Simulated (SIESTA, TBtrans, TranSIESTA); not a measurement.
## Transport through Rh(111) with the stacking steps -

Aim: how much does the transmission of Rh(111) with the stacking steps - hang on the level of theory, and what does each level cost? The current runs along the third cell vector; the first and last atoms are layers of the leads.

Main program and level: SIESTA 5.4.2, TranSIESTA 5.4.2 and TBtrans 5.4.2; PBE, numerical atomic orbitals (DZP), PseudoDojo norm-conserving files converted to PSML; other levels are named step by step, in the first sound run; inputs show where later runs differ.

## (1) Starting point

The cell holds 14 atoms: 14 Rh. Its edges and angles: a = 2.708 Å, b = 2.708 Å, c = 30.958 Å, α = 90.0°, β = 90.0°, γ = 60.0°. Regions: left electrode layer, 3 atoms (3 Rh); scattering region, 8 atoms (8 Rh); right electrode layer, 3 atoms (3 Rh). The structure's axis is c.

Structure file:

```xyz
14
Lattice="2.7082 0.0000 0.0000 1.3541 2.3454 0.0000 0.0000 0.0000 30.9575" Properties=species:S:1:pos:R:3 pbc="T T T"
Rh    0.0000    0.0000    1.1056
Rh    1.3541    0.7818    3.3169
Rh    2.7082    1.5636    5.5281
Rh    0.0000    0.0000    7.7394
Rh    1.3541    0.7818    9.9506
Rh    2.7082    1.5636   12.1619
Rh    1.3541    0.7818   14.3731
Rh    2.7082    1.5636   16.5844
Rh    0.0000    0.0000   18.7956
Rh    1.3541    0.7818   21.0069
Rh    2.7082    1.5636   23.2181
Rh    0.0000    0.0000   25.4294
Rh    1.3541    0.7818   27.6406
Rh    2.7082    1.5636   29.8519
```

## (2) One principal layer of the lead

First the electrode alone: a periodic run of one principal layer, saved for the self-energies. Its Fermi level is the reference for all that follows.

ELEC.fdf reads:

```
SystemLabel ELEC
NumberOfAtoms 3
NumberOfSpecies 1
%block ChemicalSpeciesLabel
  1 45 Rh
%endblock ChemicalSpeciesLabel
LatticeConstant 1.0 Ang
%block LatticeVectors
  2.708219 0.000000 0.000000
  1.354109 2.345386 0.000000
  0.000000 0.000000 6.633755
%endblock LatticeVectors
AtomicCoordinatesFormat Ang
%block AtomicCoordinatesAndAtomicSpecies
  0.000000 0.000000 1.105626 1
  1.354109 0.781795 3.316877 1
  2.708219 1.563591 5.528129 1
%endblock AtomicCoordinatesAndAtomicSpecies
XC.Functional GGA
XC.Authors PBE
PAO.BasisSize DZP
PAO.EnergyShift 0.01 Ry
PAO.SplitNorm 0.15
Mesh.Cutoff 300 Ry
ElectronicTemperature 300 K
Spin non-polarized
MaxSCFIterations 200
SCF.MustConverge true
SCF.DM.Tolerance 0.0001
SCF.H.Tolerance 0.001 eV
SCF.Mixer.Method Pulay
SCF.Mixer.Weight 0.05
SCF.Mixer.History 10
WriteMullikenPop 1
%block kgrid.MonkhorstPack
  10 0 0 0.0
  0 10 0 0.0
  0 0 14 0.0
%endblock kgrid.MonkhorstPack
Diag.ParallelOverK true
TS.HS.Save true
TS.DE.Save true
```

On the command line:

```
> OMP_NUM_THREADS=1 mpirun -n 4 siesta ELEC.fdf > dzp.lead.out
```

Output:

```text
[set-up: chosen lines alone; mixer, timer, moment and ruler lines and repeats of a warning are left out throughout]
                           *  WELCOME TO SIESTA  *
reinit: Reading from file ELEC.fdf
reinit: System Label: ELEC
Semicore shell(s) with  8 electrons included in the valence for Rh
%block PAO.Basis                 # Define Basis set
# WARNING: This information might be incomplete!
Rh                    5                    # Species label, number of l-shells
 n=4   0   1                         # n, l, Nzeta
   2.635
   1.000
 n=5   0   2                         # n, l, Nzeta
   7.297      5.403
   1.000      1.000
 n=4   1   1                         # n, l, Nzeta
   2.985
   1.000
 n=5   1   1                         # n, l, Nzeta
   7.297
   1.000
 n=4   2   2                         # n, l, Nzeta
   4.772      3.173
   1.000      1.000
%endblock PAO.Basis
siesta: System type = bulk
initatomlists: Number of atoms, orbitals, and projectors:      3    57    54
redata: Spin configuration                          = none
redata: Mesh Cutoff                                 =   300.0000 Ry
redata: Max. number of SCF Iter                     =      200
Total number of electrons:    51.000000
siesta: k-grid: Number of k-points = 760
Attempting to read DM from file... Failed...
InitMesh: MESH = 30 x 30 x 72 = 64800
InitMesh: Mesh cutoff (required, used) =   300.000   325.573 Ry
[...]
iscf     Eharris(eV)        E_KS(eV)     FreeEng(eV)     dDmax    Ef(eV) dHmax(eV)
   scf:    1    -9536.334868    -9563.842358    -9563.849145  0.559254 -0.648019  9.566516
   scf:    2    -9567.253919    -9565.577622    -9565.584990  0.073238 -0.929451  8.491015
   scf:    3    -9574.593827    -9571.984480    -9571.993461  0.518503 -3.214007  0.125764
   scf:    4    -9571.987382    -9571.987808    -9571.996685  0.014478 -3.147985  0.137288
   scf:    5    -9571.989021    -9571.988486    -9571.997355  0.004695 -3.218385  0.022089
   scf:    6    -9571.988546    -9571.988521    -9571.997395  0.000928 -3.219198  0.011329
   scf:    7    -9571.988513    -9571.988519    -9571.997402  0.000516 -3.223856  0.000769
   scf:    8    -9571.988502    -9571.988511    -9571.997399  0.000321 -3.226416  0.005900
   scf:    9    -9571.988524    -9571.988518    -9571.997402  0.000343 -3.224550  0.000084
mix: Pulay -- inversion failed, > SVD [rank/size] 3 / 8
   scf:   10    -9571.988519    -9571.988518    -9571.997402  0.000008 -3.224629  0.000134
SCF Convergence by DM+H criterion
max |DM_out - DM_in|         :     0.0000082676
max |H_out - H_in|      (eV) :     0.0001336994
SCF cycle converged after 10 iterations
[...]
siesta: E_KS(eV) =            -9571.9885
[...]
Max    0.000007    constrained
[...]
siesta: Final energy (eV):
siesta:  Band Struct. =   -1559.755753
siesta:       Kinetic =    3160.759350
siesta:       Hartree =    1565.906330
siesta:         Edftu =       0.000000
siesta:       Eso     =       0.000000
siesta:    Ext. field =       0.000000
siesta:         Exch. =   -1450.779337
siesta:         Corr. =     -92.294585
siesta:     Bulk bias =       0.000000
siesta:   Exch.-corr. =   -1543.073922
siesta:  Ion-electron =   -6573.194441
siesta:       Ion-ion =   -6182.385835
siesta:       Ekinion =       0.000000
siesta: D3 dispersion =       0.000000
siesta:         Total =   -9571.988518
siesta:         Fermi =      -3.224629
[...]
WARNING: BASIS_ENTHALPY and BASIS_HARRIS_ENTHALPY files are deprecated. They will be removed in future releases.
[...]
Mulliken Atomic Populations:
Atom #   charge [q] valence [e]  Species
     1     0.000000   17.000000  Rh
     2     0.000000   17.000000  Rh
     3    -0.000000   17.000000  Rh
--------------------
 Total     0.000000
[...]
Job completed
Job completed
```

Wall time 9.6 s (4 MPI ranks of Arm Neoverse V2, shared host); peak memory 0.68 GiB.

Numbers from this step:

| Property | Result |
| --- | --- |
| free energy | -9571.9974 eV |
| Fermi energy | -3.225 eV |
| orbitals | 57 |
| largest coupling past the next principal layer | 0 eV |

SIESTA lists orbital radii in bohr. The longest on the lead's atoms, 7.30 bohr, is 3.86 Å, so two such orbitals overlap up to 7.72 Å; the nearest atoms of layers two apart are 8.98 Å apart. The projectors of the pseudopotentials let the Hamiltonian reach a little farther than the overlap.

A principal layer may touch only the next one. The stored Hamiltonian has no element past the next layer.

## (3) The junction at zero bias, case PBE, DZP

This step: PBE, numerical atomic orbitals (DZP), PseudoDojo norm-conserving files converted to PSML; open system by non-equilibrium Green functions (TranSIESTA 5.4.2).

Now the junction itself. A periodic cycle gives a start, then the density is found from Green functions with open boundaries, summed on a complex contour that starts below the deepest valence shell.

DEV.fdf reads:

```
SystemLabel DEV
NumberOfAtoms 14
NumberOfSpecies 1
%block ChemicalSpeciesLabel
  1 45 Rh
%endblock ChemicalSpeciesLabel
LatticeConstant 1.0 Ang
%block LatticeVectors
  2.708219 0.000000 0.000000
  1.354109 2.345386 0.000000
  0.000000 0.000000 30.957521
%endblock LatticeVectors
AtomicCoordinatesFormat Ang
%block AtomicCoordinatesAndAtomicSpecies
  0.000000 0.000000 1.105626 1
  1.354109 0.781795 3.316877 1
  2.708219 1.563591 5.528129 1
  0.000000 0.000000 7.739380 1
  1.354109 0.781795 9.950632 1
  2.708219 1.563591 12.161883 1
  1.354109 0.781795 14.373135 1
  2.708219 1.563591 16.584386 1
  0.000000 0.000000 18.795638 1
  1.354109 0.781795 21.006890 1
  2.708219 1.563591 23.218141 1
  0.000000 0.000000 25.429393 1
  1.354109 0.781795 27.640644 1
  2.708219 1.563591 29.851896 1
%endblock AtomicCoordinatesAndAtomicSpecies
XC.Functional GGA
XC.Authors PBE
PAO.BasisSize DZP
PAO.EnergyShift 0.01 Ry
PAO.SplitNorm 0.15
Mesh.Cutoff 300 Ry
ElectronicTemperature 300 K
Spin non-polarized
MaxSCFIterations 200
SCF.MustConverge true
SCF.DM.Tolerance 0.002
SCF.H.Tolerance 0.03 eV
TS.SCF.DM.Tolerance 0.0001
TS.SCF.H.Tolerance 2.205e-04 Ry
SCF.Mixer.Method Pulay
SCF.Mixer.Weight 0.05
SCF.Mixer.History 10
WriteMullikenPop 1
%block kgrid.MonkhorstPack
  10 0 0 0.0
  0 10 0 0.0
  0 0 2 0.0
%endblock kgrid.MonkhorstPack
%block TS.Elecs
  Left
  Right
%endblock TS.Elecs
%block TS.Elec.Left
  HS ELEC.TSHS
  DM-init bulk
  chemical-potential Left
  semi-inf-direction -A3
  electrode-position 1
  bulk true
  Eta 0.0001 eV
  Out-of-core true
  tbt.Out-of-core false
%endblock TS.Elec.Left
%block TS.Elec.Right
  HS ELEC.TSHS
  DM-init bulk
  chemical-potential Right
  semi-inf-direction +A3
  electrode-position end -1
  bulk true
  Eta 0.0001 eV
  Out-of-core true
  tbt.Out-of-core false
%endblock TS.Elec.Right
%block TS.ChemPots
  Left
  Right
%endblock TS.ChemPots
%block TS.ChemPot.Left
  mu V/2
  contour.eq
    begin
      C-Left
      T-Left
    end
%endblock TS.ChemPot.Left
%block TS.Contour.C-Left
  part circle
  from -100.0 eV + V/2 to -10 kT + V/2
  points 40
  method g-legendre
%endblock TS.Contour.C-Left
%block TS.Contour.T-Left
  part tail
  from prev to inf
  points 10
  method g-fermi
%endblock TS.Contour.T-Left
%block TS.ChemPot.Right
  mu -V/2
  contour.eq
    begin
      C-Right
      T-Right
    end
%endblock TS.ChemPot.Right
%block TS.Contour.C-Right
  part circle
  from -100.0 eV - V/2 to -10 kT - V/2
  points 40
  method g-legendre
%endblock TS.Contour.C-Right
%block TS.Contour.T-Right
  part tail
  from prev to inf
  points 10
  method g-fermi
%endblock TS.Contour.T-Right
TS.Elecs.Neglect.Principal true
TS.Contours.Eq.Pole 2.5 eV
%block TS.Contours.nEq
  neq
%endblock TS.Contours.nEq
%block TS.Contour.nEq.neq
  part line
  from -|V|/2 - 5 kT to |V|/2 + 5 kT
  delta 0.02 eV
  method mid-rule
%endblock TS.Contour.nEq.neq
Diag.ParallelOverK true
SaveElectrostaticPotential true
DM.UseSaveDM true
SolutionMethod transiesta
TS.Voltage 0 eV
TS.SCF.dQ.Converge false
TS.Contours.nEq.Eta 0.005 eV
```

On the command line:

```
> OMP_NUM_THREADS=1 mpirun -n 4 siesta DEV.fdf > dzp.scf0.out
```

Output:

```text
[set-up: chosen lines alone; mixer, timer, moment and ruler lines and repeats of a warning are left out throughout]
                           *  WELCOME TO SIESTA  *
reinit: Reading from file DEV.fdf
reinit: System Label: DEV
Semicore shell(s) with  8 electrons included in the valence for Rh
# WARNING: This information might be incomplete!
siesta: System type = bulk
initatomlists: Number of atoms, orbitals, and projectors:     14   266   252
redata: Spin configuration                          = none
redata: Mesh Cutoff                                 =   300.0000 Ry
redata: Max. number of SCF Iter                     =      200
Total number of electrons:   238.000000
siesta: k-grid: Number of k-points = 116
Electrode: Left has very few k-points in the semi-infinite direction, at least 20 is recommended.
ts: Voltage                                         =    0.0000 Volts
ts: Electronic temperature                          =  300.000000 K
ts: Solution method                                 =    BTD
ts:           >> Electrodes <<
ts: >> Left
ts:   Semi-infinite direction for electrode         = negative wrt. E3
ts:   Chemical shift                                =    0.000000 eV
ts:   Electronic temperature                        =  300.000000 K
ts:   Bulk H, S in electrode region                 =    T
ts: >> Right
ts:   Semi-infinite direction for electrode         = positive wrt. E3
ts:   Chemical shift                                =    0.000000 eV
ts:   Electronic temperature                        =  300.000000 K
ts:   Bulk H, S in electrode region                 =    T
ts:            >> Residual contour <<
ts:    Number of poles                              =   16
ts:          >> Equilibrium contour <<
 Left principal cell is perfect!
 Right principal cell is perfect!
Attempting to read DM, EDM from TSDE file... Failed...
Attempting to read DM from file... Failed...
transiesta: Initialization run using siesta
InitMesh: MESH = 30 x 30 x 324 = 291600
InitMesh: Mesh cutoff (required, used) =   300.000   302.733 Ry
[...]
iscf     Eharris(eV)        E_KS(eV)     FreeEng(eV)     dDmax    Ef(eV) dHmax(eV)
   scf:    1   -44501.187256   -44630.663471   -44630.695341  0.578105 -0.634378 25.432547
   scf:    2   -44154.518018   -44481.311604   -44481.351328  0.188446 -1.348863218.182973
   scf:    3   -44351.193530   -44596.756382   -44596.792905  0.240455 -0.937904126.797887
   scf:    4   -44601.441767   -44599.268206   -44599.304956  0.023280 -0.888393120.516304
   scf:    5   -44661.789220   -44647.159715   -44647.204701  0.507699 -3.822705 73.809134
   scf:    6   -44673.946887   -44664.159088   -44664.203881  0.105202 -4.389925 29.852804
   scf:    7   -44666.151777   -44665.317004   -44665.361528  0.006596 -4.364993 27.475720
   scf:    8   -44669.635218   -44667.777618   -44667.821524  0.012890 -4.352099 16.381892
   scf:    9   -44668.463450   -44669.141846   -44669.185201  0.023982 -4.333947  3.628764
   scf:   10   -44668.769554   -44668.996374   -44669.039894  0.006340 -4.327579  3.248500
   scf:   11   -44669.024056   -44669.010502   -44669.054021  0.000281 -4.326600  2.828269
   scf:   12   -44668.505863   -44668.850476   -44668.893848  0.006506 -4.355615  9.820071
   scf:   13   -44669.294737   -44669.125091   -44669.168538  0.003509 -4.366756  4.171487
   scf:   14   -44669.202039   -44669.204176   -44669.247657  0.004782 -4.377704  0.532374
   scf:   15   -44669.205679   -44669.205279   -44669.248782  0.002281 -4.393569  0.286871
   scf:   16   -44669.205481   -44669.205470   -44669.248980  0.000392 -4.400884  0.037255
   scf:   17   -44669.205430   -44669.205461   -44669.248980  0.000277 -4.407080  0.053866
   scf:   18   -44669.205487   -44669.205476   -44669.248990  0.000144 -4.405889  0.022873
SCF Convergence by DM+H criterion
max |DM_out - DM_in|         :     0.0001435257
max |H_out - H_in|      (eV) :     0.0228728215
SCF cycle converged after 18 iterations
[...]
*  WELCOME TO TRANSIESTA  *
[...]
transiesta: Initializing bulk DM in electrodes.
[...]
transiesta: Charge distribution, target =    238.00000
Total charge                  [Q]  :    238.00153
Device                        [D]  :    135.49289
Left                          [E1] :    50.49311
Left                 / device [C1] :     0.50780
Right                         [E2] :    50.49311
Right                / device [C2] :     0.50773
Other                         [O]  :      0.50689
Excess charge                [dQ]  :  1.53198E-03
ts-q:         D        E1        C1        E2        C2         dQ
ts-q:   135.329    50.493     0.461    50.493     0.523 -0.194E+00
[...]
iscf     Eharris(eV)        E_KS(eV)     FreeEng(eV)     dDmax    Ef(eV) dHmax(eV)
ts-scf:    1   -52135.567608   -52139.069654   -52139.069654  0.016883 -4.405889 10.177318
ts-q:   140.754    50.493     0.733    50.493     0.221  0.520E+01
ts-scf:    2   -50366.757774   -51805.979057   -51805.979057  0.462969 -4.405889321.519404
ts-q:   135.374    50.493     0.660    50.493     0.338 -0.134E+00
[... further lines left out ...]
ts-q:   135.480    50.493     0.516    50.493     0.507 -0.373E-02
ts-scf:    8   -52140.969546   -52141.034209   -52141.034209  0.002769 -4.405889  0.928557
ts-q:   135.488    50.493     0.507    50.493     0.507 -0.455E-02
ts-scf:    9   -52140.705814   -52140.872616   -52140.872616  0.003403 -4.405889  0.187215
ts-q:   135.489    50.493     0.510    50.493     0.508  0.583E-04
ts-scf:   10   -52141.147141   -52141.007087   -52141.007087  0.001198 -4.405889  0.187924
ts-q:   135.493    50.493     0.508    50.493     0.508  0.213E-02
ts-scf:   11   -52141.143460   -52141.074155   -52141.074155  0.001691 -4.405889  0.042166
ts-q:   135.492    50.493     0.508    50.493     0.507  0.347E-03
ts-scf:   12   -52141.036710   -52141.056493   -52141.056493  0.000365 -4.405889  0.031905
ts-q:   135.493    50.493     0.509    50.493     0.508  0.193E-02
ts-scf:   13   -52141.143475   -52141.099065   -52141.099065  0.000542 -4.405889  0.053930
ts-q:   135.492    50.493     0.508    50.493     0.507  0.617E-03
ts-scf:   14   -52141.060877   -52141.080769   -52141.080769  0.000522 -4.405889  0.003091
ts-q:   135.492    50.493     0.508    50.493     0.507  0.626E-03
ts-scf:   15   -52141.084020   -52141.082389   -52141.082389  0.000059 -4.405889  0.007360
ts-q:   135.492    50.493     0.508    50.493     0.507  0.449E-03
ts-scf:   16   -52141.058700   -52141.070650   -52141.070650  0.000192 -4.405889  0.006005
ts-q:   135.492    50.493     0.508    50.493     0.507  0.420E-03
ts-scf:   17   -52141.064480   -52141.067583   -52141.067583  0.000052 -4.405889  0.004294
ts-q:   135.492    50.493     0.508    50.493     0.507  0.427E-03
ts-scf:   18   -52141.066265   -52141.066920   -52141.066920  0.000034 -4.405889  0.004640
ts-q:   135.492    50.493     0.508    50.493     0.507  0.434E-03
ts-scf:   19   -52141.062447   -52141.064679   -52141.064679  0.000052 -4.405889  0.001704
SCF Convergence by DM+H criterion
max |DM_out - DM_in|         :     0.0000518409
max |H_out - H_in|      (eV) :     0.0017039059
     Q(TS) - Q(dev)          :     0.0004335060
SCF cycle converged after 19 iterations
[...]
siesta: E_KS(eV) =           -44669.2223
[...]
Max    0.154079    constrained
[...]
Max    0.154079    constrained
[...]
transiesta: Charge distribution, target =    238.00000
Total charge                  [Q]  :    238.00043
Device                        [D]  :    135.49224
Left                          [E1] :    50.49311
Left                 / device [C1] :     0.50767
Right                         [E2] :    50.49311
Right                / device [C2] :     0.50741
Other                         [O]  :      0.50689
Excess charge                [dQ]  :  4.33506E-04
[...]
siesta: Final energy (eV):
siesta:  Band Struct. =   -7562.489208
siesta:       Kinetic =   14750.925728
siesta:       Hartree =    7024.097590
siesta:         Edftu =       0.000000
siesta:       Eso     =       0.000000
siesta:    Ext. field =       0.000000
siesta:         Exch. =   -6770.358842
siesta:         Corr. =    -430.716322
siesta:     Bulk bias =       0.000000
siesta:   Exch.-corr. =   -7201.075164
siesta:  Ion-electron =  -30392.234924
siesta:       Ion-ion =  -28850.935517
siesta:       Ekinion =       0.000000
siesta: D3 dispersion =       0.000000
siesta:         Total =  -44669.222287
ts:         E-dN  =       0.000000
ts:     Band Stru =   -4330.786636
ts:       Kinetic =    8435.181720
ts:      Ion-elec =  -31548.333308
ts:         Total =  -52141.064679
siesta:         Fermi =      -4.405889
siesta: Atomic forces (eV/Ang):
siesta:      1   -0.000000    0.000000    0.000240
siesta:      2    0.000001    0.000001   -0.063059
siesta:      3   -0.000006   -0.000004   -0.090914
siesta:      4    0.000002    0.000001    0.023179
siesta:      5    0.000001    0.000001   -0.044777
siesta:      6   -0.000085   -0.000050   -0.153163
siesta:      7    0.000085    0.000050    0.154079
siesta:      8   -0.000001   -0.000001    0.045941
siesta:      9   -0.000001   -0.000000   -0.056070
siesta:     10   -0.000001    0.000000   -0.001354
siesta:     11    0.000000    0.000000    0.016360
siesta:     12    0.000004    0.000002    0.111086
siesta:     13    0.000002    0.000001    0.057600
siesta:     14   -0.000001   -0.000001   -0.000039
siesta: ----------------------------------------
siesta:    Tot    0.000001   -0.000001   -0.000892
[...]
WARNING: BASIS_ENTHALPY and BASIS_HARRIS_ENTHALPY files are deprecated. They will be removed in future releases.
[...]
Mulliken Atomic Populations:
Atom #   charge [q] valence [e]  Species
     1    -0.000000   17.000000  Rh
     2     0.000026   16.999974  Rh
     3    -0.000415   17.000415  Rh
     4    -0.000181   17.000181  Rh
     5     0.007149   16.992851  Rh
     6    -0.006860   17.006860  Rh
     7    -0.006581   17.006581  Rh
     8     0.007245   16.992755  Rh
     9    -0.001503   17.001503  Rh
    10     0.000694   16.999306  Rh
    11     0.000254   16.999746  Rh
    12    -0.000277   17.000277  Rh
    13     0.000016   16.999984  Rh
    14    -0.000000   17.000000  Rh
--------------------
 Total    -0.000434
[...]
Job completed
Job completed
```

Run time: 2.6 min. Hardware: 4 MPI ranks; peak memory 0.94 GiB.

This step gave:

| Item | Value |
| --- | --- |
| orbitals | 266 |
| excess charge of the open region | 4.34e-4 e |

The open region is not held to a fixed charge; it ends 4.3e-4 electron over neutrality, which is small.

(Part 1 of 3 ends here.)

[Logs are printed without paths, hosts, clocks, repeated set-up lines and the standing remarks that a program may print on its own settings, such as how far it seeks lower states.]

[Hosts, paths, dates, database ids (printed as entryN), source tags and the programs' standing remarks are cut or masked in the printed files.]

[The hand estimate by Mott's formula is printed only where it lies within 25 % of the full integral.]
